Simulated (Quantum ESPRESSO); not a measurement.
**NaP3 (Pm-3m): what goes wrong in a phonon run**

Wanted: the program's answer to mistakes in the inputs for NaP3 (Pm-3m).

Main program and level: Quantum ESPRESSO 7.5; DFT LDA, scalar-relativistic, plane waves, GBRV ultrasoft pseudopotentials.

The structure was built from a prototype and need not be the compound's stable phase.

## Step 1: The structure

The structure is cubic, space group Pm-3m (No. 221). Conventional cell: a = 3.927 Å, b = 3.927 Å, c = 3.927 Å, α = 90.00°, β = 90.00°, γ = 90.00°. Nearest to Na lie 12 P at 2.78 Å. Nearest to P lie 4 Na at 2.78 Å and 8 P at 2.78 Å. Farther neighbours are not listed.

## Step 2: Ground state

The response is built on this ground state, so it is converged far tighter than an energy would need. Occupations are smeared.

The input, scf.in:

```
&CONTROL
  calculation = 'scf'
  prefix      = 'x'
  outdir      = './tmp'
  pseudo_dir  = './pseudo'
  tprnfor     = .true.
  tstress     = .true.
/
&SYSTEM
  ibrav       = 1
  celldm(1)   = 7.42025228
  nat         = 4
  ntyp        = 2
  ecutwfc     = 45.0
  ecutrho     = 270.0
  occupations = 'smearing'
  smearing    = 'mv'
  degauss     = 0.02
/
&ELECTRONS
  conv_thr         = 1.0d-12
  mixing_beta      = 0.7
  electron_maxstep = 100
/
ATOMIC_SPECIES
 Na     22.9898  Na.upf
 P      30.9738  P.upf
ATOMIC_POSITIONS crystal
 Na     0.000000000   0.000000000   0.000000000
 P      0.000000000   0.500000000   0.500000000
 P      0.500000000   0.500000000   0.000000000
 P      0.500000000   0.000000000   0.500000000
K_POINTS automatic
 8 8 8 0 0 0
```

Launch:

```
$ OMP_NUM_THREADS=1 mpirun -n 4 pw.x -nk 4 -in scf.in > scf.out
```

Output:

```text
[banners, grids, parts of the stress and lines that vanish by symmetry left out]
Program PWSCF v.7.5
     bravais-lattice index     =            1
     lattice parameter (alat)  =       7.4203  a.u.
[...]
kinetic-energy cutoff     =      45.0000  Ry
     charge density cutoff     =     270.0000  Ry
     scf convergence threshold =      1.0E-12
[...]
Exchange-correlation=  SLA  PZ   NOGX NOGC
                           (   1   1   0   0   0   0   0)
[...]
48 Sym. Ops., with inversion, found
[...]
number of k points=    35  Marzari-Vanderbilt smearing, width (Ry)=  0.0200
[...]
End of self-consistent calculation
[...]
the Fermi energy is     9.0141 ev
!    total energy              =    -141.73022268 Ry
[...]
convergence has been achieved in   8 iterations
[...]
atom    1 type  1   force =     0.00000000    0.00000000    0.00000000
     atom    2 type  2   force =     0.00000000    0.00000000    0.00000000
     atom    3 type  2   force =     0.00000000    0.00000000    0.00000000
     atom    4 type  2   force =     0.00000000    0.00000000    0.00000000
     Total force =     0.000000     Total SCF correction =     0.000000
[...]
total   stress  (Ry/bohr**3)                   (kbar)     P=       -0.05
[...]
XML data file, charge density, pseudopotentials, collected wavefunctions

   JOB DONE.
```

It took 5.2 s on 4 MPI ranks of Arm Neoverse V2, shared host; 20 s of CPU time.

This step gave:

| Item | Value |
| --- | --- |
| volume per atom | 15.14 Å³ |
| pressure | -0.005 GPa |
| gap on the k-mesh | 0 eV |

The cell stands at -0.005 GPa, close enough for phonons.

## Step 3: Zone-centre response

At q = 0 one unit cell holds all displacements; symmetry groups them into irreducible representations that are solved one by one. With smeared occupations no response to a homogeneous field can be asked.

The input, ph.in:

```
phonons
&INPUTPH
  prefix       = 'x'
  outdir       = './tmp'
  fildyn       = 'g.dyn'
  tr2_ph       = 1.0d-18
  alpha_mix(1) = 0.4
  nmix_ph      = 8
/
0.000000000000 0.000000000000 0.000000000000
```

Launch:

```
$ OMP_NUM_THREADS=1 mpirun -n 4 ph.x -nk 4 -in ph.in > ph.out
```

Output:

```text
[banners, grids, parts of the stress and lines that vanish by symmetry left out]
[banner, memory and clock lines left out]
Program PHONON v.7.5

     ./tmp/x.save/

     IMPORTANT: XC functional enforced from input :
     Exchange-correlation= PZ
                           (   1   1   0   0   0   0   0)
     Any further DFT definition will be discarded
     Please, verify this is what you really want

     G-vector sticks info

     Reading collected, re-writing distributed wavefunctions in ./tmp/

     Number and degeneracy of irreps per q-point
       N         xq(1)         xq(2)         xq(3)   N irreps
       1   0.000000000   0.000000000   0.000000000       4
        3   3   3   3

     Calculation of q =    0.0000000   0.0000000   0.0000000

     phonons

     bravais-lattice index     =            1
     lattice parameter (alat)  =       7.4203  a.u.
     unit-cell volume          =     408.5602 (a.u.)^3
     number of atoms/cell      =            4
     number of atomic types    =            2
     kinetic-energy cut-off    =      45.0000  Ry
     charge density cut-off    =     270.0000  Ry
     convergence threshold     =      1.0E-18
     beta                      =       0.4000
     number of iterations used =            8
     Exchange-correlation= PZ
                           (   1   1   0   0   0   0   0)

     celldm(1)=    7.42025  celldm(2)=    0.00000  celldm(3)=    0.00000
     celldm(4)=    0.00000  celldm(5)=    0.00000  celldm(6)=    0.00000

     crystal axes: (cart. coord. in units of alat)
               a(1) = (  1.0000  0.0000  0.0000 )
               a(2) = (  0.0000  1.0000  0.0000 )
               a(3) = (  0.0000  0.0000  1.0000 )

     reciprocal axes: (cart. coord. in units 2 pi/alat)
               b(1) = (  1.0000  0.0000  0.0000 )
               b(2) = (  0.0000  1.0000  0.0000 )
               b(3) = (  0.0000  0.0000  1.0000 )

     Atoms inside the unit cell:

     Cartesian axes

     site n.  atom      mass           positions (alat units)
        1  Na     22.9898   tau(    1) = (    0.00000    0.00000    0.00000  )
        2  P      30.9738   tau(    2) = (    0.00000    0.50000    0.50000  )
        3  P      30.9738   tau(    3) = (    0.50000    0.50000    0.00000  )
        4  P      30.9738   tau(    4) = (    0.50000    0.00000    0.50000  )

     Computing dynamical matrix for
                    q = (   0.0000000   0.0000000   0.0000000 )

     49 Sym.Ops. (with q -> -q+G )

     G cutoff =  376.5662  (  30647 G-vectors)     FFT grid: ( 40, 40, 40)
     G cutoff =  251.0442  (  16831 G-vectors)  smooth grid: ( 32, 32, 32)

     number of k points=    35  Marzari-Vanderbilt smearing, width (Ry)=  0.0200
                       cart. coord. in units 2pi/alat
        k(    1) = (   0.0000000   0.0000000   0.0000000), wk =   0.0039062
        k(    2) = (   0.0000000   0.0000000   0.1250000), wk =   0.0234375
        k(    3) = (   0.0000000   0.0000000   0.2500000), wk =   0.0234375
        [... further k-points left out ...]

     PseudoPot. # 1 for Na read from file:
     ./pseudo/Na.upf
     Pseudo is Ultrasoft, Zval =  9.0
     Using radial grid of  819 points,  5 beta functions with:
                l(1) =   0
                l(2) =   0
                l(3) =   1
                l(4) =   1
                l(5) =   2
     Q(r) pseudized with  8 coefficients,  rinner =    1.250   1.250   1.250
                                                       1.250   1.250

     PseudoPot. # 2 for P  read from file:
     ./pseudo/P.upf
     Pseudo is Ultrasoft + core correction, Zval =  5.0
     Using radial grid of  903 points,  6 beta functions with:
                l(1) =   0
                l(2) =   0
                l(3) =   1
                l(4) =   1
                l(5) =   2
                l(6) =   2
     Q(r) pseudized with  8 coefficients,  rinner =    1.300   1.300   1.300
                                                       1.300   1.300

     Mode symmetry, O_h (m-3m)  point group:

     Atomic displacements:
     There are    4 irreducible representations

     Representation     1      3 modes -  To be done

     Representation     2      3 modes -  To be done

     Representation     3      3 modes -  To be done

     Representation     4      3 modes -  To be done

     Alpha used in Ewald sum =   2.6000

     Representation #   1 modes #   1   2   3

     Self-consistent Calculation
      iter #   1   av.it.:   5.5
      thresh= 1.000E-02 alpha_mix =  0.400 |ddv_scf|^2 =  1.653E-07
      iter #   2   av.it.:  14.7
      thresh= 4.066E-05 alpha_mix =  0.400 |ddv_scf|^2 =  1.885E-09
      iter #   3   av.it.:  15.1
      thresh= 4.342E-06 alpha_mix =  0.400 |ddv_scf|^2 =  5.398E-10
      iter #   4   av.it.:  15.6
      thresh= 2.323E-06 alpha_mix =  0.400 |ddv_scf|^2 =  1.078E-11
      iter #   5   av.it.:  16.0
      thresh= 3.283E-07 alpha_mix =  0.400 |ddv_scf|^2 =  1.678E-13
      iter #   6   av.it.:  16.1
      thresh= 4.096E-08 alpha_mix =  0.400 |ddv_scf|^2 =  4.631E-15
      iter #   7   av.it.:  16.2
      thresh= 6.805E-09 alpha_mix =  0.400 |ddv_scf|^2 =  3.865E-16
      iter #   8   av.it.:  15.8
      thresh= 1.966E-09 alpha_mix =  0.400 |ddv_scf|^2 =  8.289E-19

     End of self-consistent calculation

     Convergence has been achieved

     Representation #   2 modes #   4   5   6

     Self-consistent Calculation
      iter #   1   av.it.:   5.5
      thresh= 1.000E-02 alpha_mix =  0.400 |ddv_scf|^2 =  2.047E-07
      iter #   2   av.it.:  14.5
      thresh= 4.524E-05 alpha_mix =  0.400 |ddv_scf|^2 =  1.917E-09
      iter #   3   av.it.:  14.7
      thresh= 4.379E-06 alpha_mix =  0.400 |ddv_scf|^2 =  5.860E-10
      iter #   4   av.it.:  15.2
      thresh= 2.421E-06 alpha_mix =  0.400 |ddv_scf|^2 =  6.793E-12
      iter #   5   av.it.:  15.8
      thresh= 2.606E-07 alpha_mix =  0.400 |ddv_scf|^2 =  8.505E-14
      iter #   6   av.it.:  15.2
      thresh= 2.916E-08 alpha_mix =  0.400 |ddv_scf|^2 =  7.133E-15
[...]
End of self-consistent calculation

     Convergence has been achieved

     Representation #   3 modes #   7   8   9

     Self-consistent Calculation
[...]
End of self-consistent calculation

     Convergence has been achieved

     Representation #   4 modes #  10  11  12

     Self-consistent Calculation
[...]
iter #   2   av.it.:  13.6
      thresh= 1.332E-05 alpha_mix =  0.400 |ddv_scf|^2 =  2.810E-09
      iter #   3   av.it.:  14.0
      thresh= 5.301E-06 alpha_mix =  0.400 |ddv_scf|^2 =  2.045E-10
      iter #   4   av.it.:  14.3
      thresh= 1.430E-06 alpha_mix =  0.400 |ddv_scf|^2 =  2.725E-13
      iter #   5   av.it.:  14.1
      thresh= 5.220E-08 alpha_mix =  0.400 |ddv_scf|^2 =  4.755E-14
      iter #   6   av.it.:  14.2
      thresh= 2.181E-08 alpha_mix =  0.400 |ddv_scf|^2 =  4.578E-17
      iter #   7   av.it.:  15.3
      thresh= 6.766E-10 alpha_mix =  0.400 |ddv_scf|^2 =  3.770E-18
      iter #   8   av.it.:  14.6
      thresh= 1.942E-10 alpha_mix =  0.400 |ddv_scf|^2 =  9.094E-21

     End of self-consistent calculation

     Convergence has been achieved

     Number of q in the star =    1
     List of q in the star:
          1   0.000000000   0.000000000   0.000000000

     Diagonalizing the dynamical matrix

     q = (    0.000000000   0.000000000   0.000000000 )

 **************************************************************************
     freq (    1) =      -3.584409 [THz] =    -119.563007 [cm-1]
     freq (    2) =      -3.584409 [THz] =    -119.563007 [cm-1]
     freq (    3) =      -3.584409 [THz] =    -119.563007 [cm-1]
     freq (    4) =      -0.257032 [THz] =      -8.573678 [cm-1]
     freq (    5) =      -0.257032 [THz] =      -8.573678 [cm-1]
     freq (    6) =      -0.257032 [THz] =      -8.573678 [cm-1]
     freq (    7) =       4.796667 [THz] =     159.999579 [cm-1]
     freq (    8) =       4.796667 [THz] =     159.999579 [cm-1]
     freq (    9) =       4.796667 [THz] =     159.999579 [cm-1]
     freq (   10) =       9.198112 [THz] =     306.815983 [cm-1]
     freq (   11) =       9.198112 [THz] =     306.815983 [cm-1]
     freq (   12) =       9.198112 [THz] =     306.815983 [cm-1]
 **************************************************************************

     Mode symmetry, O_h (m-3m)  point group:

     freq (   1-   3) =       -119.6  [cm-1]   --> T_1u G_15  G_4- I
     freq (   4-   6) =         -8.6  [cm-1]   --> T_1u G_15  G_4- I
     freq (   7-   9) =        160.0  [cm-1]   --> T_2u G_25  G_5-
     freq (  10-  12) =        306.8  [cm-1]   --> T_1u G_15  G_4- I
```

Wall time 2.3 min (4 MPI ranks).

Read from the output:

```yaml
largest_acoustic_frequency_at_the_zone_centre_before_the_sum_rule: -8.57 cm⁻¹
highest_optical_zone_centre_mode_no_lo_to_term: 306.8 cm⁻¹
lowest_optical_zone_centre_mode: -119.6 cm⁻¹
```

The acoustic modes at Γ come out as far as 8.6 cm⁻¹ from zero, where they should vanish, a small numerical error. The lowest optical mode is imaginary, 120i cm⁻¹, an instability at this level and on this k mesh.

## Step 4: Linear response at Γ: no slash after the namelist

A fault is put into the input on purpose.

It starts from a fresh copy of the ground state of step 2.

The input, ph.in:

```
phonons
&INPUTPH
  prefix       = 'x'
  outdir       = './tmp'
  fildyn       = 'b.dyn'
  tr2_ph       = 1.0d-18
  alpha_mix(1) = 0.4
  nmix_ph      = 8

0.000000000000 0.000000000000 0.000000000000
```

Output:

```text
[banner, memory and clock lines left out]
Program PHONON v.7.5

 %%%%%%%%%%%%%%%%%%%%%%%%%%%%%%%%%%%%%%%%%%%%%%%%%%%%%%%%%%%%%%%%%%%%%%%%%%%%%%
     Error in routine  read_namelists (1):
      bad line in namelist &inputph: "0.000000000000 0.000000000000 0.000000000000" (error could be in the previous line)
 %%%%%%%%%%%%%%%%%%%%%%%%%%%%%%%%%%%%%%%%%%%%%%%%%%%%%%%%%%%%%%%%%%%%%%%%%%%%%%

     stopping ...
```

It took 0.48 s on 4 MPI ranks.

The program refused the input: “Error in routine read_namelists (1): bad line in namelist &inputph: "0.000000000000 0.000000000000 0.000000000000" (error could be in the previous line)”.

The fault: no slash after the namelist.

A Fortran namelist ends with a slash.

## Step 5: Self-consistent run for the response: a smearing far too narrow for the mesh

Edit scf.in of step 2 so:

```diff
@@ -17,8 +17,8 @@
   smearing    = 'mv'
-  degauss     = 0.02
+  degauss     = 5.0d-04
 /
 &ELECTRONS
-  conv_thr         = 1.0d-12
+  conv_thr         = 1.0d-10
   mixing_beta      = 0.7
-  electron_maxstep = 100
+  electron_maxstep = 60
 /
```

Launch:

```
$ OMP_NUM_THREADS=1 mpirun -n 4 pw.x -nk 4 -in scf.in > scf.out
```

Output:

```text
[banners, grids, parts of the stress and lines that vanish by symmetry left out]
[banner, memory and clock lines left out]
Program PWSCF v.7.5

[...]
kinetic-energy cutoff     =      45.0000  Ry
     charge density cutoff     =     270.0000  Ry
     scf convergence threshold =      1.0E-10
[...]
Exchange-correlation=  SLA  PZ   NOGX NOGC
                           (   1   1   0   0   0   0   0)
[...]
48 Sym. Ops., with inversion, found
[...]
number of k points=    35  Marzari-Vanderbilt smearing, width (Ry)=  0.0005
[...]
End of self-consistent calculation
[...]
the Fermi energy is     8.9836 ev
!    total energy              =    -141.73065508 Ry
[...]
convergence has been achieved in   7 iterations
[...]
atom    1 type  1   force =     0.00000000    0.00000000    0.00000000
     atom    2 type  2   force =     0.00000000    0.00000000    0.00000000
     atom    3 type  2   force =     0.00000000    0.00000000    0.00000000
     atom    4 type  2   force =     0.00000000    0.00000000    0.00000000
     Total force =     0.000000     Total SCF correction =     0.000000
[...]
total   stress  (Ry/bohr**3)                   (kbar)     P=        0.36
[...]
XML data file, charge density, pseudopotentials, collected wavefunctions
```

The job ended after 4.8 s (4 MPI ranks; 19 s of CPU time).

The run ended normally, but on settings that are not sound.

The fault: a smearing far too narrow for the mesh; the pressure is 0.036 GPa against -0.005 GPa in the sound run.

With so few points the Fermi surface is sampled by chance; width and mesh have to be chosen together.

## Step 6: Linear response at Γ: a smearing far too narrow for the mesh

The response is run on the faulty ground state of the step before.

It starts from a fresh copy of the ground state of step 5.

Edit ph.in of step 4 so:

```diff
@@ -8,3 +8,4 @@
   nmix_ph      = 8
-
+  niter_ph     = 50
+/
 0.000000000000 0.000000000000 0.000000000000
```

Launch:

```
$ OMP_NUM_THREADS=1 mpirun -n 4 ph.x -nk 4 -in ph.in > ph.out
```

Output:

```text
[banners, grids, parts of the stress and lines that vanish by symmetry left out]
[banner, memory and clock lines left out]
Program PHONON v.7.5

[...]
Exchange-correlation= PZ
                           (   1   1   0   0   0   0   0)
[...]
kinetic-energy cut-off    =      45.0000  Ry
     charge density cut-off    =     270.0000  Ry
     convergence threshold     =      1.0E-18
[...]
Exchange-correlation= PZ
                           (   1   1   0   0   0   0   0)
[...]
q = (   0.0000000   0.0000000   0.0000000 )
     49 Sym.Ops. (with q -> -q+G )
     G cutoff =  376.5662  (  30647 G-vectors)     FFT grid: ( 40, 40, 40)
     G cutoff =  251.0442  (  16831 G-vectors)  smooth grid: ( 32, 32, 32)
     number of k points=    35  Marzari-Vanderbilt smearing, width (Ry)=  0.0005
[...]
Mode symmetry, O_h (m-3m)  point group:
[...]
Representation #   1 modes #   1   2   3
[...]
End of self-consistent calculation
[...]
End of self-consistent calculation
     Convergence has been achieved
[...]
q = (    0.000000000   0.000000000   0.000000000 )
[...]
freq (    1) =      -3.929435 [THz] =    -131.071837 [cm-1]
     freq (    2) =      -3.929435 [THz] =    -131.071837 [cm-1]
     freq (    3) =      -3.929435 [THz] =    -131.071837 [cm-1]
     freq (    4) =      -0.223376 [THz] =      -7.451028 [cm-1]
     freq (    5) =      -0.223376 [THz] =      -7.451028 [cm-1]
     freq (    6) =      -0.223376 [THz] =      -7.451028 [cm-1]
     freq (    7) =       4.984563 [THz] =     166.267130 [cm-1]
     freq (    8) =       4.984563 [THz] =     166.267130 [cm-1]
     freq (    9) =       4.984563 [THz] =     166.267130 [cm-1]
     freq (   10) =       9.179170 [THz] =     306.184164 [cm-1]
     freq (   11) =       9.179170 [THz] =     306.184164 [cm-1]
     freq (   12) =       9.179170 [THz] =     306.184164 [cm-1]
[...]
Mode symmetry, O_h (m-3m)  point group:
     freq (   1-   3) =       -131.1  [cm-1]   --> T_1u G_15  G_4- I
     freq (   4-   6) =         -7.5  [cm-1]   --> T_1u G_15  G_4- I
     freq (   7-   9) =        166.3  [cm-1]   --> T_2u G_25  G_5-
     freq (  10-  12) =        306.2  [cm-1]   --> T_1u G_15  G_4- I
```

It took 2.3 min on 4 MPI ranks; 9.3 min of CPU time.

The run ended normally, but on settings that are not sound.

The fault: a smearing far too narrow for the mesh; the modes run from -131 to 306 cm⁻¹, where the sound run has -120 to 307 cm⁻¹.

With so few points the Fermi surface is sampled by chance; width and mesh have to be chosen together.

## Step 7: What came out

| Quantity | Value |
| --- | --- |
| No slash after the namelist (ph.x) | refused: Error in routine read_namelists (1): bad line in namelist &inputph: "0.000000000000 0.000000000000 0.000000000000" (error could be in the previous line) |
| A smearing far too narrow for the mesh (pw.x) | ran to the end; the pressure is 0.036 GPa against -0.005 GPa in the sound run |
| A smearing far too narrow for the mesh (ph.x) | ran to the end; the modes run from -131 to 306 cm⁻¹, where the sound run has -120 to 307 cm⁻¹ |

An error message ends the chain for no slash after the namelist. It runs on without an error for a smearing far too narrow for the mesh; there the results, not the exit status, have to be read.

[Host names and launcher messages were left out of these logs when they were recorded.]

[Logs are printed without paths, hosts, clocks, repeated set-up lines and the standing remarks that a program may print on its own settings, such as how far it seeks lower states.]

[Hosts, paths, dates, database ids (printed as entryN), source tags and the programs' standing remarks are cut or masked in the printed files.]
